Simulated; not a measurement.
# CdS (Greenockite, P6_3mc): zone-centre modes under pressure

Aim: how do the optical modes of CdS (Greenockite, P6_3mc) move with volume?

Calculated with an electronic-structure code; DFT LDA, scalar-relativistic, plane waves, PAW; PAW set soft_1.

The database entry behind the starting cell differs from later determinations by our own check (about 0.35 % long), so it need not match the best structure at ambient conditions.

## Step 1: Set-up

The structure is hexagonal, space group P6_3mc (No. 186). The conventional cell has a = 4.150 Å, b = 4.150 Å, c = 6.737 Å, α = 90.00°, β = 90.00°, γ = 120.00°. Nearest to S lie 4 Cd at 2.53 to 2.54 Å. Nearest to Cd lie 4 S at 2.53 to 2.54 Å. Farther neighbours and most contacts between anions are not listed.

## Step 2: Relaxation

The cell and atoms are relaxed, since residual forces and stress would shift the frequencies.

input.yaml

```yaml
crystal:
  lattice:
    - [4.15, 0.0, 0.0]
    - [-2.075, 3.5940054257, 0.0]
    - [0.0, 0.0, 6.737]
  atoms:
    - { symbol: S, position: [0.33333333, 0.66666667, 0.375] }
    - { symbol: S, position: [0.66666667, 0.33333333, 0.875] }
    - { symbol: Cd, position: [0.33333333, 0.66666667, 0.0] }
    - { symbol: Cd, position: [0.66666667, 0.33333333, 0.5] }
kpoints:
  mp_grid: { grid: [9, 9, 4] }
hamiltonian:
  xc: lda
  pseudopotentials: { kind: paw, paw: { folder: soft_1 }, xc_functional: pbe }
scf:
  occupations: { method: gaussian, width: 0.02 }
output:
  forces: true
  stress: true
  eigenvalues: true
relax:
  adjacent_minimum: "off"
  f_tol: 0.005
  max_steps: 80
  cell: { stress_tol: 0.05 }
```

Run with:

```sh
> dft run input.yaml --threads 4 --pin off --max-ram 16384MiB --backend cpu --events-out ev --progress --plain --runs-dir out
```

Numbers of over 12 decimals in the logs are rounded to 6 here.

Output:

```text
Engine: dft, x86_64-unknown-linux-gnu
Pseudopotentials: kind: paw
Pseudopotential: S, paw, valence charge 6, recommended cutoff 420 eV (normal), soft_1/S.paw
Pseudopotential: Cd, paw, valence charge 20, recommended cutoff 420 eV (normal), soft_1/Cd.paw
Functional definition: SPW92
  exchange = slater_x
  correlation = pw_c
Crystal: 4 atoms, lattice volume = 100.483 Å³
Basis set: ecut = 420 eV, 1973 PW (Γ)
Bands: 32, of which v1, the nominal top of the filled ones, is band 26 counted from 1 (25 counted from 0)
Symmetry: 12 space group operations
Space group: P63mc (ITA 186), of the structure as read, at distance tolerance 4.6e-5 Å
k-points: 36 of 324 (time reversal used)
Non-local potential: S, projectors of the file, l = 0: 2, l = 1: 2, l = 2: 1
Non-local potential: Cd, projectors of the file, l = 0: 3, l = 1: 2, l = 2: 2, l = 3: 1
PAW form: soft (Blöchl's): semilocal exchange-correlation on the pseudo side does not see the compensation charge
PAW frozen core: S, regenerated for the run's functional, and the local potential with it (the file was generated under x = pbe(κ = 0.804, μ = 0.219515), c = pbe(β = 0.066725))
PAW frozen core: Cd, regenerated for the run's functional, and the local potential with it (the file was generated under x = pbe(κ = 0.804, μ = 0.219515), c = pbe(β = 0.066725))
PAW one-centre angular grid: S, 110 points (default); XC on 64 Gauss nodes
PAW one-centre angular grid: Cd, 590 points (default); XC on 64 Gauss nodes
Initial density: superposition of atomic densities (chi_scale 0.1, normalization cell, long waves kept (reshape's long-wave potential 0.00 eV rms))
Initial wavefunctions: pseudopotential atomic-orbital guess
Functional: x = slater, c = lda
SCF iter   1: F=—  HF=-17977.477796 eV  |F-HF|=—  |Δ(HF+E_count)|=         —  Δρ=2.30e-2  dr2=4.37e-1  ethr=3.10e-3  ⟨swp⟩=7.3  Hψ=5159  notcnv=0
preconditioner: auto → Resta (q_TF=auto, 2.445 Å⁻¹)  ε∞=4.6  [insulator: Δε(μ)=1.129 eV  Ē_g=11.655 eV  σ=0.020 eV  W_gap=1.00  n_scr=22 (ndim 8)  ℏωp=22.2 eV  f_vac=0.075  D(μ)=0.00/eV (n_scr^D=0)  ε∞_Penn≈4.6]
SCF iter   2: F=—  HF=-17977.377145 eV  |F-HF|=—  |Δ(HF+E_count)|=   1.01e-1  Δρ=1.17e-2  dr2=1.10e-1  ethr=8.40e-4  ⟨swp⟩=3.0  Hψ=2183  notcnv=0  defer=62
SCF iter   3: F=—  HF=-17977.357494 eV  |F-HF|=—  |Δ(HF+E_count)|=   1.97e-2  Δρ=3.59e-3  dr2=1.23e-2  ethr=2.12e-4  ⟨swp⟩=2.1  Hψ=1405  notcnv=0  defer=62
SCF iter   4: F=—  HF=-17977.355245 eV  |F-HF|=—  |Δ(HF+E_count)|=   2.25e-3  Δρ=7.60e-4  dr2=7.41e-4  ethr=2.36e-5  ⟨swp⟩=2.0  Hψ=1818  notcnv=0  defer=62
SCF iter   5: F=—  HF=-17977.355429 eV  |F-HF|=—  |Δ(HF+E_count)|=   1.84e-4  Δρ=3.20e-4  dr2=1.39e-4  ethr=1.43e-6  ⟨swp⟩=2.8  Hψ=1888  notcnv=0  defer=62
SCF iter   6: F=—  HF=-17977.355491 eV  |F-HF|=—  |Δ(HF+E_count)|=   6.14e-5  Δρ=6.32e-5  dr2=3.32e-6  ethr=2.67e-7  ⟨swp⟩=2.8  Hψ=1752  notcnv=0  defer=62
SCF iter   7: F=—  HF=-17977.355506 eV  |F-HF|=—  |Δ(HF+E_count)|=   1.53e-5  Δρ=9.63e-6  dr2=1.38e-7  ethr=6.38e-9  ⟨swp⟩=2.1  Hψ=1941  notcnv=0  defer=62
SCF iter   8: F=-17977.355506 eV  HF=-17977.355506 eV  |F-HF|=2.48e-9  |Δ(HF+E_count)|=   7.99e-8  Δρ=2.04e-6  dr2=6.11e-9  ethr=1.92e-10  ⟨swp⟩=10.7  Hψ=5074  notcnv=0
SCF 1 converged in 8 iterations: F = -17977.355506 eV  dr2 = 6.11e-9
  greatest PAW one-centre occupation: 1.001 electrons in one spin orbital (limit 2), on the Cd atom at site 3 (counted from 0), in its partial waves of l = 0
relax step   1: F+E_penalty+E_count = -17977.35550604 eV  Δ(F+E_penalty+E_count) = +0.000e0 eV  max|allowed force component| = 6.167e-2 eV/Å  Δτ_max = 0.0000 Å  P = -3.109 GPa  Ω = 100.483 Å³  (8 SCF iters, dr2 threshold 1.00e-7 eV, accepted)
Crystal: 4 atoms, lattice volume = 95.080 Å³
Basis set: ecut = 420 eV, 1811 PW (Γ)
Initial density: handed on by an earlier stage of this run
Initial wavefunctions: those handed on with the density
iter 1 solved again at ethr=8.50e-6 eV; its pass at ethr=3.10e-3 eV (dr2=4.42e-3 eV) is discarded
SCF iter   1: F=—  HF=-17977.410215 eV  |F-HF|=—  |Δ(HF+E_count)|=         —  Δρ=1.94e-3  dr2=4.89e-3  ethr=8.50e-6  ⟨swp⟩=2.4  Hψ=6716  notcnv=0
preconditioner: auto → Resta (q_TF=auto, 2.467 Å⁻¹)  ε∞=4.8  [insulator: Δε(μ)=1.055 eV  Ē_g=11.683 eV  σ=0.020 eV  W_gap=1.00  n_scr=22 (ndim 8)  ℏωp=22.8 eV  f_vac=0.093  D(μ)=0.00/eV (n_scr^D=0)  ε∞_Penn≈4.8]
SCF iter   2: F=—  HF=-17977.408848 eV  |F-HF|=—  |Δ(HF+E_count)|=   1.37e-3  Δρ=8.52e-4  dr2=1.02e-3  ethr=8.50e-6  ⟨swp⟩=2.1  Hψ=1360  notcnv=0
SCF iter   3: F=—  HF=-17977.408598 eV  |F-HF|=—  |Δ(HF+E_count)|=   2.49e-4  Δρ=2.33e-4  dr2=9.11e-5  ethr=1.95e-6  ⟨swp⟩=2.0  Hψ=1614  notcnv=0
SCF iter   4: F=—  HF=-17977.408609 eV  |F-HF|=—  |Δ(HF+E_count)|=   1.07e-5  Δρ=7.23e-5  dr2=7.49e-6  ethr=1.75e-7  ⟨swp⟩=2.7  Hψ=1779  notcnv=0
SCF iter   5: F=—  HF=-17977.408610 eV  |F-HF|=—  |Δ(HF+E_count)|=   1.23e-6  Δρ=3.55e-5  dr2=9.85e-7  ethr=1.44e-8  ⟨swp⟩=2.0  Hψ=2013  notcnv=0
SCF iter   6: F=-17977.408610 eV  HF=-17977.408610 eV  |F-HF|=6.81e-8  |Δ(HF+E_count)|=   1.42e-7  Δρ=1.25e-5  dr2=1.14e-7  ethr=7.69e-10  ⟨swp⟩=6.6  Hψ=5329  notcnv=0
SCF 2 converged in 6 iterations: F = -17977.408610 eV  dr2 = 1.14e-7
relax step   2: F+E_penalty+E_count = -17977.40861008 eV  Δ(F+E_penalty+E_count) = -5.310e-2 eV  max|allowed force component| = 1.556e-2 eV/Å  Δτ_max = 0.0027 Å  P = +0.241 GPa  Ω = 95.080 Å³  energy of the carried Pulay correction = +8.186e-4 eV  (6 SCF iters, dr2 threshold 4.00e-7 eV, accepted)
Crystal: 4 atoms, lattice volume = 95.442 Å³
iter 1 solved again at ethr=8.52e-8 eV; its pass at ethr=3.10e-3 eV (dr2=4.43e-5 eV) is discarded
SCF iter   1: F=—  HF=-17977.408860 eV  |F-HF|=—  |Δ(HF+E_count)|=         —  Δρ=1.45e-4  dr2=2.89e-5  ethr=8.52e-8  ⟨swp⟩=3.0  Hψ=6138  notcnv=0
preconditioner: auto → Resta (q_TF=auto, 2.466 Å⁻¹)  ε∞=4.8  [insulator: Δε(μ)=1.024 eV  Ē_g=11.671 eV  σ=0.020 eV  W_gap=1.00  n_scr=22 (ndim 8)  ℏωp=22.8 eV  f_vac=0.101  D(μ)=0.00/eV (n_scr^D=0)  ε∞_Penn≈4.8]
SCF iter   2: F=—  HF=-17977.408852 eV  |F-HF|=—  |Δ(HF+E_count)|=   8.28e-6  Δρ=5.91e-5  dr2=5.19e-6  ethr=5.56e-8  ⟨swp⟩=2.0  Hψ=1361  notcnv=0
SCF iter   3: F=—  HF=-17977.408850 eV  |F-HF|=—  |Δ(HF+E_count)|=   1.53e-6  Δρ=2.15e-5  dr2=5.42e-7  ethr=9.98e-9  ⟨swp⟩=2.0  Hψ=1458  notcnv=0
SCF iter   4: F=-17977.408850 eV  HF=-17977.408850 eV  |F-HF|=3.22e-8  |Δ(HF+E_count)|=   3.82e-8  Δρ=7.91e-6  dr2=9.39e-8  ethr=5.95e-10  ⟨swp⟩=5.9  Hψ=4661  notcnv=0
SCF 3 converged in 4 iterations: F = -17977.408850 eV  dr2 = 9.39e-8
relax step   3: F+E_penalty+E_count = -17977.40885036 eV  Δ(F+E_penalty+E_count) = -2.403e-4 eV  max|allowed force component| = 5.856e-3 eV/Å  Δτ_max = 0.0003 Å  P = -0.018 GPa  Ω = 95.442 Å³  energy of the carried Pulay correction = +7.624e-4 eV  (4 SCF iters, dr2 threshold 3.09e-7 eV, accepted)
[...]
relax step   4: F+E_penalty+E_count = -17977.40886219 eV  Δ(F+E_penalty+E_count) = -1.183e-5 eV  max|allowed force component| = 1.386e-4 eV/Å  Δτ_max = 0.0006 Å  P = +0.000 GPa  Ω = 95.417 Å³  energy of the carried Pulay correction = +7.662e-4 eV  (5 SCF iters, dr2 threshold 2.14e-9 eV, accepted)
Initial wavefunctions: pseudopotential atomic-orbital guess (no wavefunctions were taken with the density)
iter 1 solved again at ethr=6.14e-7 eV; its pass at ethr=3.10e-3 eV (dr2=3.19e-4 eV) is discarded
SCF iter   1: F=—  HF=-17977.408117 eV  |F-HF|=—  |Δ(HF+E_count)|=         —  Δρ=6.41e-5  dr2=6.33e-7  ethr=6.14e-7  ⟨swp⟩=3.9  Hψ=8563  notcnv=0
eigensolver tolerance schedule: the retry pair's looser diagonalisation over-reported the residual by 502.76 of it (diagonalisation noise at 0.11 of the residual, at the tolerance the schedule requests for it); recorded, not acted on — ethr = c·dr2/N_el stays at c = 1.0e-1
preconditioner: auto → Resta (q_TF=auto, 2.466 Å⁻¹)  ε∞=4.8  [insulator: Δε(μ)=1.026 eV  Ē_g=11.671 eV  σ=0.020 eV  W_gap=1.00  n_scr=22 (ndim 8)  ℏωp=22.8 eV  f_vac=0.100  D(μ)=0.00/eV (n_scr^D=0)  ε∞_Penn≈4.8]
SCF iter   2: F=—  HF=-17977.408124 eV  |F-HF|=—  |Δ(HF+E_count)|=   7.16e-6  Δρ=3.06e-5  dr2=1.94e-7  ethr=1.22e-9  ⟨swp⟩=2.6  Hψ=2173  notcnv=0
SCF iter   3: F=—  HF=-17977.408124 eV  |F-HF|=—  |Δ(HF+E_count)|=   4.82e-8  Δρ=1.22e-5  dr2=2.59e-8  ethr=3.72e-10  ⟨swp⟩=1.6  Hψ=1292  notcnv=0
SCF iter   4: F=—  HF=-17977.408124 eV  |F-HF|=—  |Δ(HF+E_count)|=   6.14e-9  Δρ=5.67e-7  dr2=1.98e-10  ethr=4.97e-11  ⟨swp⟩=2.6  Hψ=2094  notcnv=0
SCF iter   5: F=-17977.408124 eV  HF=-17977.408124 eV  |F-HF|=0.00e0  |Δ(HF+E_count)|=  1.31e-10  Δρ=1.08e-7  dr2=9.38e-12  ethr=1.00e-12  ⟨swp⟩=5.2  Hψ=4280  notcnv=0
SCF 5 converged in 5 iterations: F = -17977.408124 eV  dr2 = 9.38e-12
relax step   5: F+E_penalty+E_count = -17977.40812436 eV  Δ(F+E_penalty+E_count) = +7.378e-4 eV  max|allowed force component| = 1.395e-4 eV/Å  Δτ_max = 0.0000 Å  P = -0.002 GPa  Ω = 95.417 Å³  stress off target by 2.25e-3 GPa  SCF on the basis re-selected at this cell (its energy is not comparable with the rows above)  (5 SCF iters)
basis re-selected at this cell: Δ(F+E_penalty+E_count) = +7.378e-4 eV, ΔP = -0.002 GPa vs the last step (what re-selecting the basis moved, of the pressure what is left beyond the Pulay correction that the steps carried, after the strain that the cell walked since its last selection, with what the two solves' SCF thresholds leave and, on support functions, any second-order correction that the steps lacked; it is no measure of the basis error at this ecutwfc). The dense FFT grid was sized anew with the basis: this SCF ran on 30×30×45 points, the steps before it on 30×30×48, so part of this shift can come from that change (see relax.cell in the input reference). [rest of the remark cut]
SCF converged after 5 iterations
Free energy (F): -17977.408124 eV
Harris-Foulkes:  -17977.408124 eV  (|F-HF|=0.00e0)
Internal energy: -17977.408124 eV  (E = F + TS)
E sigma→0 (E₀):  -17977.408124 eV
Fermi energy:    7.709199 eV
--- Per-component energies (eV) ---
  E_band       = -1003.801353
  E_kinetic    = 1095.128005
  E_local      = -7982.302940  (includes V_loc(G=0)·N_el)
  E_nonlocal   = 325.326414
  E_hartree    = 3626.377535
  E_xc         = -488.490988
  E_vxc        = -559.109742  (∫ρ·V_xc dr)
  E_paw        = -9079.153493  (= ΣΔE_a)
  E_vpaw       = -1135.598995  (= ΣTr[D̂ρ^β])
  E_aug_tail   = 0.000583  (compensation charges beyond the density's cutoff)
  E_ewald      = -5476.132773
  E_core_change = 1.839534  (= ΣΔE_core)
  E_smearing   = -0.000000  (= −TS)
  E_closure    = 0.000000  (closes the sum)
  Σ components = -17977.408124   (vs F -17977.408124, Δ=0.00e0)
--- Forces (eV/Å), atoms counted from 1 ---
  atom   1  S      0.00000000     0.00000000     0.00013960
  atom   2  S     -0.00000000     0.00000000     0.00013960
  atom   3  Cd     0.00000000     0.00000000    -0.00013948
  atom   4  Cd    -0.00000000    -0.00000000    -0.00013948
  max |Σ_I F_I| component: 2.38e-7 eV/Å
--- Stress (GPa, compression-positive) ---
       -0.001534       0.000000      -0.000000
        0.000000      -0.001534      -0.000000
       -0.000000       0.000000      -0.002251
  P = ⅓ Tr σ = -0.0018 GPa (-0.018 kbar)
--- Band table (eV; the first three rows and the last of 36) ---
  k-point 0: bands = [... 22 lower, 6.3625, 7.1344, 7.1960, 7.1960, 8.2222, 9.8052, 13.4642, 13.4642, ... 2 higher]
  k-point 1: bands = [... 22 lower, 6.4767, 6.4767, 7.0652, 7.0652, 9.1680, 9.8838, 13.2532, 13.5383, ... 2 higher]
  k-point 2: bands = [... 22 lower, 6.7627, 6.7627, 6.7627, 6.7627, 9.9010, 9.9010, 13.1790, 13.1790, ... 2 higher]
  k-point 35: bands = [... 22 lower, 4.5099, 4.5099, 5.9503, 5.9503, 11.4491, 11.4491, 13.0563, 13.0563, ... 2 higher]
--- Relaxed structure (4 steps of the walk, 4 accepted, 1 SCFs on fresh bases) ---
  F+E_penalty+E_count = -17977.40812436 eV   max|allowed force component| = 1.395e-4 eV/Å   (the final SCF, on the basis selected at the relaxed cell)
  cell:  # Å, volume = 95.4172 Å³
    - [4.073844, 0.0, -2.013016131284197e-17]
    - [-2.036922, 3.528052, 1.006508065642099e-17]
    - [-3.2678770304751495e-17, 0.0, 6.638762]
  atoms:
    - { symbol: S, position: [0.333333, 0.666667, 0.375536] }
    - { symbol: S, position: [0.666667, 0.333333, 0.875536] }
    - { symbol: Cd, position: [0.333333, 0.666667, -0.000535808] }
    - { symbol: Cd, position: [0.666667, 0.333333, 0.499464] }
```

It took 5.4 s on 4 threads of Intel Xeon 6975P-C (Granite Rapids), shared host; peak memory 0.49 GiB; 20 s of CPU time.

Relaxation path:

```
step  energy less that of the first step (eV)  largest force component (eV/Å)  pressure (GPa)  volume (Å³)
   1                                   0.0000                          0.0617           -3.11       100.48
   2                                  -0.0531                          0.0156            0.24        95.08
   3                                  -0.0533                          0.0059           -0.02        95.44
   4                                  -0.0534                          0.0001            0.00        95.42
  5*                                  -0.0526                          0.0001            0.00        95.42
```

Relaxation steps marked * repeat the geometry before them on a plane-wave basis chosen anew for their cell, so energy and pressure can jump there.

The run keeps the 12 symmetry operations that it works with, so distortions that break them were not tested.

```
conventional cell, symmetrised  before  after  change
                         a (Å)   4.150  4.074  -1.8 %
                         b (Å)   4.150  4.074  -1.8 %
                         c (Å)   6.737  6.639  -1.5 %
              volume (Å³/atom)   25.12  23.85  -5.0 %
```

The relaxed structure:

```xyz
4
Lattice="4.0738 0.0000 0.0000 -2.0369 3.5281 0.0000 0.0000 0.0000 6.6388" Properties=species:S:1:pos:R:3 pbc="T T T"
S     0.0000    2.3520    2.4931
S     2.0369    1.1760    5.8125
Cd    0.0000    2.3520   -0.0036
Cd    2.0369    1.1760    3.3158
```

This step gave:

```
pressure          : -0.001773 GPa
gap on the k-mesh : 1.026 eV
volume per atom   : 23.85 Å³
```

In this step the volume went from 25.12 to 23.85 Å³/atom.

## Step 3: Tight relaxation

A first tight relaxation and response on 9×9×4 k points, not shown, drew a warning on the mesh, so the tight relaxation is repeated on 15×15×8 points.

input.yaml, the sections that differ from step 2:

```yaml
crystal:
  lattice:
    - [4.0738438524, 0.0, 0.0]
    - [-2.0369219262, 3.5280522672, 0.0]
    - [0.0, 0.0, 6.6387621966]
  atoms:
    - { symbol: S, position: [0.3333333333, 0.6666666667, 0.3755358076] }
    - { symbol: S, position: [0.6666666667, 0.3333333333, 0.8755358076] }
    - { symbol: Cd, position: [0.3333333333, 0.6666666667, -0.0005358076] }
    - { symbol: Cd, position: [0.6666666667, 0.3333333333, 0.4994641924] }
kpoints:
  mp_grid: { grid: [15, 15, 8] }
scf:
  occupations: { method: fixed }
relax:
  adjacent_minimum: "off"
  f_tol: 0.001
  max_steps: 60
  cell: { stress_tol: 0.01 }
# hamiltonian, output: as in step 2
```

Output:

```text
[...]
Crystal: 4 atoms, lattice volume = 95.417 Å³
Basis set: ecut = 420 eV, 1811 PW (Γ)
Bands: 32, of which v1, the nominal top of the filled ones, is band 26 counted from 1 (25 counted from 0)
Symmetry: 12 space group operations
[...]
k-points: 135 of 1800 (time reversal used)
[...]
--- Relaxed structure (1 steps of the walk, 1 accepted, 1 SCFs on fresh bases) ---
[...]
cell:  # Å, volume = 95.4172 Å³
    - [4.073844, 0.0, 0.0]
    - [-2.036922, 3.528052, 0.0]
    - [0.0, 0.0, 6.6387621966]
  atoms:
    - { symbol: S, position: [0.333333, 0.666667, 0.3755358076] }
    - { symbol: S, position: [0.666667, 0.333333, 0.8755358076] }
    - { symbol: Cd, position: [0.333333, 0.666667, -0.0005358076] }
    - { symbol: Cd, position: [0.666667, 0.333333, 0.4994641924] }
[key lines of the parts left out:]
SCF converged after 7 iterations
Free energy (F): -17977.408543 eV
Fermi energy:    7.195755 eV
P = ⅓ Tr σ = -0.0005 GPa (-0.005 kbar)
```

It took 8.6 s on 4 threads; peak memory 0.64 GiB.

Little changed from the start: no atom moved by 0.005 Å and no cell edge by 0.1 %.

Numbers from this step:

```yaml
pressure: -5.15e-4 GPa
```

The largest force component left is 0.11 meV/Å and the pressure is -0.001 GPa, within the tolerances set. The cell now holds 23.85 Å³/atom.

(Part 1 of 4 ends here.)

[Logs are printed without paths, hosts, clocks, repeated set-up lines and the standing remarks that a program may print on its own settings, such as how far it seeks lower states.]

[Hosts, paths, dates, database ids (printed as entryN), source tags and the programs' standing remarks are cut or masked in the printed files.]
